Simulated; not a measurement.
# Ir(111) slab, 3 layers: phonon inputs changed

Which inputs matter for the phonons of Ir(111) slab, 3 layers, and which break the run?

Program: an electronic-structure code. Level of theory: DFT PBEsol, scalar-relativistic, plane waves, PAW; PAW set soft_1. Results are calculated unless marked as measured.

## (1) The structure

The cell holds 3 atoms: 3 Ir. Cell: a = 2.664 Å, b = 2.664 Å, c = 32.668 Å, α = 90.0°, β = 90.0°, γ = 120.0°. Vacuum lies along c.

## (2) Zone-centre response

The cell comes from relaxations at this level that are not shown. The zone centre comes first: it holds the modes that light can see, as far as symmetry allows. No field response is asked, since the mesh shows no gap.

Contents of input.yaml:

```yaml
crystal:
  lattice:
    - [2.6643517028, 2.8326e-06, 0.0]
    - [-1.3321783045, 2.307394843, 0.0]
    - [0.0, 0.0, 32.6680736092]
  atoms:
    - { symbol: Ir, position: [0.0, 0.0, 0.2002429657] }
    - { symbol: Ir, position: [0.3333333333, 0.6666666667, 0.2668362115] }
    - { symbol: Ir, position: [0.6666666667, 0.3333333333, 0.3334294573] }
  periodic: [true, true, false]
kpoints:
  mp_grid: { grid: [18, 18, 1] }
hamiltonian:
  xc: pbesol
  pseudopotentials: { kind: paw, paw: { folder: soft_1 }, xc_functional: pbe }
scf:
  occupations: { method: methfessel_paxton, width: 0.2 }
output:
  eigenvalues: true
phonons:
  method: dfpt
```

On the command line:

```sh
$ dft run input.yaml --threads 4 --pin off --max-ram 16384MiB --backend cpu --events-out ev --progress --plain --runs-dir out
```

Numbers of over 12 decimals in the logs are rounded to 6 here.

Output:

```text
Warning: crystal.symmetry: narrowed to the stabiliser of the run's FFT grids — unitary ops 12 → 6. A phonons.method: dfpt run fills in the rows of the dynamical matrix that it does not solve by its symmetry operations, which is exact only for operations that map its FFT grids onto themselves: filled in by any other, the frequencies could depend on the order in which like atoms are typed, or, by more than the grids' own error, on where the crystal sits among the grids' points. Excluded: 6 operations. The run can therefore solve more perturbations, solve them on more k-points, or both, and cost more. [rest of the remark cut]
Engine: dft, aarch64-unknown-linux-gnu
Pseudopotentials: kind: paw
Pseudopotential: Ir, paw, valence charge 17, recommended cutoff 420 eV (normal), soft_1/Ir.paw
Functional definition: PBEsol
  exchange = pbesol_x
  correlation = pbesol_c
Crystal: 3 atoms, lattice volume = 200.834 Å³
Basis set: ecut = 420 eV, 3991 PW (Γ), exchange–correlation on 36×36×450 points (8 copies of the dense FFT grid, shifted against one another)
Bands: 31, of which v1, the nominal top of the filled ones, is band 26 counted from 1 (25 counted from 0)
Symmetry: 12 space group operations
k-points: 91 of 324 (irreducible under 2 space group operations, time reversal used)
Non-local potential: Ir, projectors of the file, l = 0: 3, l = 1: 2, l = 2: 2, l = 3: 1
PAW form: soft (Blöchl's): semilocal exchange-correlation on the pseudo side does not see the compensation charge
PAW frozen core: Ir, regenerated for the run's functional, and the local potential with it (the file was generated under x = pbe(κ = 0.804, μ = 0.219515), c = pbe(β = 0.066725))
PAW one-centre angular grid: Ir, 590 points (default); XC on 64 Gauss nodes
Initial density: superposition of atomic densities (neutral atoms: chi_scale 0, normalization atom)
Initial wavefunctions: pseudopotential atomic-orbital guess
Functional: x = pbesol(κ = 0.804, μ = 0.123457), c = pbesol(β = 0.046)
SCF iter   1: F=—  HF=-35399.708684 eV  |F-HF|=—  |Δ(HF+E_count)|=         —  Δρ=2.48e-2  dr2=1.66e0  ethr=3.10e-3  ⟨swp⟩=16.7  Hψ=53185  notcnv=0  defer=110
automatic band count: the SCF goes on with 36 bands, as 31 were too few: they end inside the smearing window of the response
preconditioner: auto → LDOS  [metal: Δε(μ)=0.026 eV  Ē_g=10.148 eV  σ=0.200 eV  W_gap=0.11  n_scr=22 (ndim 8)  ℏωp=13.6 eV  f_vac=0.736  D(μ)=3.57/eV (n_scr^D=18)  β→1.0]
SCF iter   2: F=—  HF=-35399.689002 eV  |F-HF|=—  |Δ(HF+E_count)|=   1.97e-2  S|Δr|=    0.00e0  Δρ=2.22e-2  dr2=1.72e0  ethr=3.10e-3  ⟨swp⟩=3.9  Hψ=9350  notcnv=0  defer=276
SCF iter   3: F=—  HF=-35399.229509 eV  |F-HF|=—  |Δ(HF+E_count)|=   4.59e-1  S|Δr|=    0.00e0  Δρ=3.09e-3  dr2=4.66e-2  ethr=3.10e-3  ⟨swp⟩=3.4  Hψ=7350  notcnv=0  defer=295
SCF iter   4: F=—  HF=-35399.236936 eV  |F-HF|=—  |Δ(HF+E_count)|=   7.43e-3  S|Δr|=    0.00e0  Δρ=1.73e-3  dr2=6.26e-3  ethr=9.13e-5  ⟨swp⟩=3.3  Hψ=7207  notcnv=0  defer=285
SCF iter   5: F=—  HF=-35399.235389 eV  |F-HF|=—  |Δ(HF+E_count)|=   1.55e-3  S|Δr|=    0.00e0  Δρ=4.42e-4  dr2=6.53e-4  ethr=1.23e-5  ⟨swp⟩=3.7  Hψ=7161  notcnv=0  defer=285
SCF iter   6: F=—  HF=-35399.235474 eV  |F-HF|=—  |Δ(HF+E_count)|=   8.46e-5  S|Δr|=    0.00e0  Δρ=2.88e-4  dr2=1.39e-4  ethr=1.28e-6  ⟨swp⟩=3.8  Hψ=7511  notcnv=0  defer=285
SCF iter   7: F=—  HF=-35399.235445 eV  |F-HF|=—  |Δ(HF+E_count)|=   2.86e-5  S|Δr|=    0.00e0  Δρ=1.18e-4  dr2=1.96e-5  ethr=2.72e-7  ⟨swp⟩=3.4  Hψ=5987  notcnv=0  defer=285
SCF iter   8: F=—  HF=-35399.235438 eV  |F-HF|=—  |Δ(HF+E_count)|=   7.01e-6  S|Δr|=    0.00e0  Δρ=6.23e-5  dr2=6.47e-6  ethr=3.84e-8  ⟨swp⟩=3.6  Hψ=7258  notcnv=0  defer=285
SCF iter   9: F=—  HF=-35399.235438 eV  |F-HF|=—  |Δ(HF+E_count)|=   4.54e-7  S|Δr|=    0.00e0  Δρ=2.02e-5  dr2=6.63e-7  ethr=1.27e-8  ⟨swp⟩=4.1  Hψ=7390  notcnv=0  defer=285
SCF iter  10: F=—  HF=-35399.235408 eV  |F-HF|=—  |Δ(HF+E_count)|=   3.00e-5  S|Δr|=    0.00e0  Δρ=2.52e-6  dr2=1.33e-8  ethr=1.30e-9  ⟨swp⟩=3.5  Hψ=7305  notcnv=0  defer=285
SCF iter  11: F=—  HF=-35399.235408 eV  |F-HF|=—  |Δ(HF+E_count)|=   1.11e-9  S|Δr|=    0.00e0  Δρ=5.68e-7  dr2=2.65e-10  ethr=2.60e-11  ⟨swp⟩=4.2  Hψ=7998  notcnv=0  defer=285
SCF iter  12: F=—  HF=-35399.235408 eV  |F-HF|=—  |Δ(HF+E_count)|=   2.28e-9  S|Δr|=    0.00e0  Δρ=1.24e-7  dr2=5.01e-11  ethr=1.00e-12  ⟨swp⟩=4.0  Hψ=7398  notcnv=0  defer=285
SCF iter  13: F=-35399.235408 eV  HF=-35399.235408 eV  |F-HF|=2.91e-11  |Δ(HF+E_count)|=  4.51e-10  S|Δr|=    0.00e0  Δρ=3.52e-8  dr2=4.23e-12  ethr=1.00e-12  ⟨swp⟩=30.3  Hψ=33788  notcnv=0
SCF 1 converged in 13 iterations: F = -35399.235408 eV  dr2 = 4.23e-12
  greatest PAW one-centre occupation: 1.000 electrons in one spin orbital (limit 2), on the Ir atom at site 1 (counted from 0), in its partial waves of l = 0
DFPT response loops at Γ: preconditioner auto → none (partly filled bands, converged f_vac=0.739); β = 0.50; Broyden in place of MSR1
SCF converged after 13 iterations
Stability not checked: this state was not tested for a lower state beside it, because cold or Methfessel-Paxton smearing, or corrected tetrahedra, fill the levels in a way that the test cannot read (fill_not_monotonic; see scf.lower_state_search)
Free energy (F): -35399.235408 eV
Harris-Foulkes:  -35399.235408 eV  (|F-HF|=2.91e-11)
Internal energy: -35399.231465 eV  (E = F + TS)
E sigma→0 (E₀):  -35399.234423 eV
Entropy (-TS):   -0.003943 eV (-1.314 meV/atom)
Fermi energy:    -5.490251 eV
Step filling:    the computed levels leave a gap of 0.0000 eV = 0.0 smearing widths at the electron count; against every level under it full and every level over it empty, smearing changes F+E_penalty+E_count by -3.406 meV and its σ→0 estimate by -2.420 meV
--- Per-component energies (eV) ---
  E_band       = -1834.890906
  E_kinetic    = 1619.847127
  E_local      = -235439.339256  (includes V_loc(G=0)·N_el)
  E_nonlocal   = 580.556280
  E_hartree    = 116510.226776
  E_xc         = -685.628015
  E_vxc        = -767.125710  (∫ρ·V_xc dr)
  E_paw        = -27390.344538  (= ΣΔE_a)
  E_vpaw       = -849.283351  (= ΣTr[D̂ρ^β])
  E_aug_tail   = 0.001023  (compensation charges beyond the density's cutoff)
  E_ewald      = 109404.653092
  E_core_change = 0.796044  (= ΣΔE_core)
  E_smearing   = -0.003943  (= −TS)
  E_closure    = -0.000000  (closes the sum)
  Σ components = -35399.235408   (vs F -35399.235408, Δ=0.00e0)
--- Band table (eV; the first three rows and the last of 91) ---
  k-point 0: bands = [... 22 lower, -8.6359, -6.8519, -6.6386, -6.6386, -5.7779, -5.7779, -5.4283, -4.7264, ... 6 higher]
  k-point 1: bands = [... 22 lower, -8.5282, -7.1440, -6.6999, -6.6813, -6.0393, -5.7695, -5.4343, -4.7205, ... 6 higher]
  k-point 2: bands = [... 22 lower, -8.2103, -7.6405, -6.9338, -6.8230, -6.5063, -5.7705, -4.8405, -4.7033, ... 6 higher]
  k-point 90: bands = [... 22 lower, -7.2917, -6.8705, -6.0087, -5.0671, -4.2961, -2.0652, -1.4056, 0.3282, ... 6 higher]
  ° read free of the cell's end (the report's vacuum.weakly_bound_levels)
--- Phonons (Γ-DFPT): 6 representative perturbations + reference, on 91 of 324 k-points (Σ response iterations 30) ---
  ASR residual: 2.704e-4 → 0.000e0 eV/Å²; symmetrization residual: 2.944e-4 eV/Å²
  The last average, over the group as it would stand without the narrowing to the FFT grids, took up to 2.306e-5 eV/Å² of the zone centre's force constants
  ASR residual per site (eV/Å²): 2.70e-4 2.68e-4 2.24e-4
  Γ frequencies (cm⁻¹): 0.00 0.00 0.00 66.82 66.82 122.99 122.99 134.96 208.76
  non-analytic LO–TO correction: not included (Born effective charges unavailable; polar crystals: no LO–TO splitting at Γ)
```

Run time: 2 min. Hardware: 4 threads of Arm Neoverse V2, shared host; peak memory 1.7 GiB; 7.8 min of CPU time.

Reading the cycles: dr2 is the Hartree energy of the density residual (eV), the measure of convergence; HF is the Harris–Foulkes estimate of the energy, which meets the free energy F at convergence.

Numbers from this step:

```
gap on the k-mesh                                       : 0 eV
sum-rule residual before enforcement                    : 2.70e-4 eV/Å²
point group                                             : -3m
area per atom                                           : 2.049 Å²
highest optical mode at the zone centre (no LO-TO term) : 208.8 cm⁻¹
lowest optical zone-centre mode                         : 66.82 cm⁻¹
```

Patterns of degenerate modes are one choice out of their space. Modes at Γ:

```csv
mode,frequency (cm⁻¹),symmetry
1,0.0,acoustic
2,0.0,acoustic
3,0.0,acoustic
4,66.8,Eg
5,66.8,Eg
6,123.0,Eu
7,123.0,Eu
8,135.0,A1g
9,208.8,A2u
```

Displacements in mode 4 (66.8 cm⁻¹), the largest set to 1:
```
Ir1  0.00  1.00  0.00
Ir2  0.00  0.00  0.00
Ir3  0.00 -1.00  0.00
```

Displacements in mode 7 (123.0 cm⁻¹), the largest set to 1:
```
Ir1 -0.12 -0.50  0.00
Ir2  0.24  1.00  0.00
Ir3 -0.12 -0.50  0.00
```

Before it was imposed, the acoustic sum rule was missed by 2.7e-4 eV/Å². Small misses are needed for a sound result but don't prove that mesh and cutoff are converged. The lowest optical mode is real, 66.8 cm⁻¹.

## (3) Response at finite wavevector

Stability and thermal properties need the whole zone. Linear response on a 6×6×1 q mesh gives force constants as far as a supercell of that size would.

Edit input.yaml of step 2 so:

```diff
@@ -21 +21,11 @@
   method: dfpt
+  qmesh: [6, 6, 1]
+  temperatures: { t_max: 1000, t_step: 50 }
+  qpath:
+    path:
+      - [0.0, 0.0, 0.0]
+      - [0.5, 0.0, 0.0]
+      - [0.33333333, 0.33333333, 0.0]
+      - [0.0, 0.0, 0.0]
+    npoints: 10
+  dielectric: false
```

Output:

```text
[...]
Crystal: 3 atoms, lattice volume = 200.834 Å³
Basis set: ecut = 420 eV, 3991 PW (Γ), exchange–correlation on 36×36×450 points (8 copies of the dense FFT grid, shifted against one another)
Bands: 31, of which v1, the nominal top of the filled ones, is band 26 counted from 1 (25 counted from 0)
Symmetry: 12 space group operations
k-points: 37 of 324 (irreducible under 6 space group operations, time reversal used)
[...]
SCF iter   1: F=—  HF=-35399.708773 eV  |F-HF|=—  |Δ(HF+E_count)|=         —  Δρ=2.48e-2  dr2=1.66e0  ethr=3.10e-3  ⟨swp⟩=16.5  Hψ=21370  notcnv=0  defer=44
[...]
SCF iter  13: F=-35399.235408 eV  HF=-35399.235408 eV  |F-HF|=2.33e-10  |Δ(HF+E_count)|=  9.17e-10  S|Δr|=    0.00e0  Δρ=5.42e-8  dr2=6.09e-12  ethr=1.00e-12  ⟨swp⟩=28.7  Hψ=14911  notcnv=0
SCF 1 converged in 13 iterations: F = -35399.235408 eV  dr2 = 6.09e-12
[...]
phonons: the bands overlap, so this run is a metal and interpolates without the dipole-dipole term. If the crystal is really an insulator or semiconductor, its LO-TO splitting is missing
NSCF: frozen V_eff on 37 k-points
[...]
DFPT response loops at q = (0, 0, 0) (fractional): preconditioner auto → none (partly filled bands, converged f_vac=0.739); β = 0.50; Broyden in place of MSR1
[...]
SCF converged after 13 iterations
[...]
Free energy (F): -35399.235408 eV
[...]
Internal energy: -35399.231465 eV  (E = F + TS)
E sigma→0 (E₀):  -35399.234423 eV
Entropy (-TS):   -0.003943 eV (-1.314 meV/atom)
Fermi energy:    -5.490252 eV
[...]
--- Band table (eV; the first three rows and the last of 37) ---
  k-point 0: bands = [... 22 lower, -8.6359, -6.8519, -6.6386, -6.6386, -5.7779, -5.7779, -5.4283, -4.7264, ... 6 higher]
  k-point 1: bands = [... 22 lower, -8.5282, -7.1440, -6.6999, -6.6813, -6.0393, -5.7695, -5.4343, -4.7205, ... 6 higher]
  k-point 2: bands = [... 22 lower, -8.2103, -7.6405, -6.9338, -6.8230, -6.5063, -5.7705, -4.8405, -4.7033, ... 6 higher]
  k-point 36: bands = [... 22 lower, -7.0978, -7.0978, -5.4136, -5.4136, -5.0005, 0.5519, 0.7310, 0.7310, ... 6 higher]
  ° read free of the cell's end (the report's vacuum.weakly_bound_levels)
--- Phonons (Γ-DFPT): 6 representative perturbations + reference (Σ response iterations 34) ---
  ASR residual: 2.767e-4 → 0.000e0 eV/Å²; symmetrization residual: 1.391e-4 eV/Å²
[...]
ASR residual per site (eV/Å²): 2.77e-4 1.34e-4 1.89e-4
  Γ frequencies (cm⁻¹): 0.00 0.00 0.00 66.82 66.82 122.99 122.99 134.96 208.76
--- Phonons (arbitrary-q DFPT): 7 irreducible q on the 6×6×1 mesh ---
  q = [0.0000, 0.0000, 0.0000] (star 1, of the zone-centre solve; hermiticity 1.35e-5, symmetrization 2.91e-6, taken by the last average 2.14e-6): -0.00 -0.00 0.00 66.82 66.82 122.99 122.99 134.96 208.76
  q = [0.0000, 0.1667, 0.0000] (star 6, 9 solved perturbations in 2457 linear systems a pass and spin channel, the states on 324 of 324 k-point pairs; hermiticity 1.22e-5, symmetrization 1.54e-6, taken by the last average 2.60e-6): 47.32 70.69 93.08 106.57 131.44 135.66 136.16 166.69 193.32
[...]
q = [0.1667, 0.3333, 0.0000] (star 12, 9 solved perturbations on 324 of 324 k-point pairs: no pair is spared here; hermiticity 3.73e-6, symmetrization 0.00e0, taken by the last average 1.47e-6): 97.76 124.09 128.23 133.01 138.62 159.01 167.94 179.69 214.37
[...]
sum rule: each row above includes the acoustic sum rule's correction from the zone centre's row sums; it moved no ω² by more than (0.63 cm⁻¹)²
  mesh force constants: q→R imaginary residual 1.35e-18; ASR residual 2.767e-4 → 0.000e0 eV/Å²; symmetrization residual 2.487e-14 eV/Å²
  interpolated dispersion: 31 rows × 9 modes
  density of states and harmonic sums: on the 30×30×1 q-mesh, interpolated from the force constants of a 6×6×1 supercell (no non-analytic term)
  largest difference from the sums on the solved wave vectors: F 2.25e-2 eV, S 2.88e-5 and C_V 6.32e-6 eV/K
  zero-point energy: 0.078142 eV/cell   skipped modes (ω ≤ 0): 4, of them read as no rigid motion or as one in doubt: 1 (6.667e-3 modes/cell left out, lowest -5.25 cm⁻¹)   left out of the sums: 1.11e-3 of the cell's modes: C_V's classical limit lies that fraction below 3 k_B per atom; for a crystal, a wire or a layer, F and S can be off by more, and a phonons.interpolated_qmesh denser along its periods is the remedy for the sampling
```

The job ended after 42 min (4 threads; peak memory 4.3 GiB).

Numbers from this step:

```
sum-rule residual before enforcement                    : 2.77e-4 eV/Å²
lowest frequency on the path                            : -4.125 cm⁻¹
highest frequency on the path or at a solved wavevector : 226.5 cm⁻¹
mean frequency                                          : 140.3 cm⁻¹
lowest mode on the q mesh (acoustic modes at Γ apart)   : 47.32 cm⁻¹
zero-point energy per atom                              : 26.05 meV
heat capacity at 300 K                                  : 23.93 J/(mol atoms K)
vibrational entropy at 300 K                            : 36.53 J/(mol atoms K)
```

Frequencies (cm⁻¹) solved at each irreducible wavevector; negative means imaginary. Frequencies by wavevector, by row:

```csv
q in reciprocal lattice units,star,mode 1,mode 2,mode 3,mode 4,mode 5,mode 6,mode 7,mode 8,mode 9
0 0 0,1,0,0,0,66.8,66.8,123,123,135,208.8
0 0.1667 0,6,47.3,70.7,93.1,106.6,131.4,135.7,136.2,166.7,193.3
0 0.3333 0,6,88.8,98.5,107,125,136.7,148.7,165.1,191.4,203.3
0 -0.5 0,3,93.9,117.2,120.7,144.2,144.4,157.4,171,191.2,226.5
0.1667 0.1667 0,6,87.2,118.4,121.8,132.2,138,154.1,162.8,187,191.4
0.1667 0.3333 0,12,97.8,124.1,128.2,133,138.6,159,167.9,179.7,214.4
0.3333 0.3333 0,2,98.3,116.2,128.1,128.1,131.8,131.8,148,192.8,192.8
```

Symmetry leaves 7 wavevectors to solve. The lowest mode among them, the acoustic zeros apart, lies at q = (0, 0.167, 0) and is real, 47.3 cm⁻¹.

[end of part 1 of 2]

[Logs are printed without paths, hosts, clocks, repeated set-up lines and the standing remarks that a program may print on its own settings, such as how far it seeks lower states.]

[Hosts, paths, dates, database ids (printed as entryN), source tags and the programs' standing remarks are cut or masked in the printed files.]
